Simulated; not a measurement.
## AlPt3N (built on the sites of a database entry of InNi3N), mode at q = (0, 0, -0.5) of 105.7i cm⁻¹, pattern of space group no. 63: energy from the parent against largest atomic shift, fitted and tested on a withheld row

System: AlPt3N (built on the sites of a database entry of InNi3N), mode at q = (0, 0, -0.5) of 105.7i cm⁻¹, pattern of space group no. 63, 2 Al, 6 Pt and 2 N in the cell. Cell as run: a = 4.209, b = 4.209, c = 8.417 Å, angles 90.0, 90.0, 90.0°, 10 atoms. From the study “AlPt3N (built on the sites of a database entry of InNi3N): following an unstable mode”.

Method: DFT RPBE, scalar-relativistic, plane waves, PAW. Settings shared by all rows: cutoff 420 eV, Methfessel-Paxton occupations, smearing width 0.2 eV. Each path keeps the symmetry of its pattern, so a lower phase may lie along a pattern not tried. Spin-orbit coupling is left out, which can matter for the heavy elements here. The starting cell was built on a prototype and not taken from a measurement, so the phase need not exist.

Computed values, one withheld:

```csv
largest atomic shift (Å),energy from the parent (meV/atom)
0,0.00
0.04,-0.56
0.08,?
0.14,-4.68
0.22,-4.43
0.32,8.99
```

**Question.** Fit the rows given and predict the energy from the parent at largest atomic shift = 0.08 Å.

**Law.** Measured from the parent, where it is zero, the energy is expanded in even powers of the amplitude, as for a mode whose two signs are alike. In symbols, E = c2 u² + c4 u⁴ + c6 u⁶, with energy from the parent in meV/atom.

**Fit.** Least squares on 4 rows gives c2 = -359.543, c4 = 6585.26 and c6 = -21647.9.

```csv
largest atomic shift (Å),computed,fit,computed − fit
0.04,-0.56,-0.558,-0.002
0.14,-4.68,-4.680,0.000
0.22,-4.43,-4.430,0.000
0.32,8.99,8.990,0.000
```

The quadratic term is negative, so the parent is unstable along this mode; the fit's minimum lies at u = 0.18 Å, 5.47 meV/atom down.

**Prediction.** At largest atomic shift = 0.08 Å the law predicts -2.037 meV/atom. The computed value is -2.04 meV/atom, within one unit of its last digit of the prediction. The row lies between fitted rows, so this is an interpolation.

Measured cost of this study's runs, whether or not they are used above (RPBE, AlPt3N, cutoff 420 eV), all on 8 threads of Arm Neoverse V2, shared host:

| run | atoms | k-mesh | q-mesh | runs | wall time |
| --- | --- | --- | --- | --- | --- |
| SCF | 5 | 6×6×6 | – | 1 | 0.58 s |
| cell relaxation | 5 | 6×6×6 | – | 1 | 3.2 s |
| cell relaxation | 5 | 8×8×8 | – | 5 | 2.8 s to 3.3 min each |
| DFPT phonons | 5 | 8×8×8 | – | 1 | 21 s |
| DFPT phonons | 5 | 8×8×8 | 4×4×4 | 1 | 8.5 min |
| SCF | 5 | 8×8×8 | – | 20 | 0.74 to 4.3 s each |
| cell relaxation | 5 | 10×10×8 | – | 1 | 17 s |
| DFPT phonons | 5 | 10×10×8 | – | 1 | 67 s |
| cell relaxation | 5 | 9×9×9 | – | 1 | 17 s |
| DFPT phonons | 5 | 9×9×9 | – | 1 | 94 s |
| cell relaxation | 5 | 10×8×8 | – | 1 | 29 s |
| DFPT phonons | 5 | 10×8×8 | – | 1 | 2.4 min |
| SCF | 10 | 8×8×4 | – | 6 | 3.4 to 4.5 s each |

[Logs are printed without paths, hosts, clocks, repeated set-up lines and the standing remarks that a program may print on its own settings, such as how far it seeks lower states.]

[Hosts, paths, dates, database ids (printed as entryN), source tags and the programs' standing remarks are cut or masked in the printed files.]
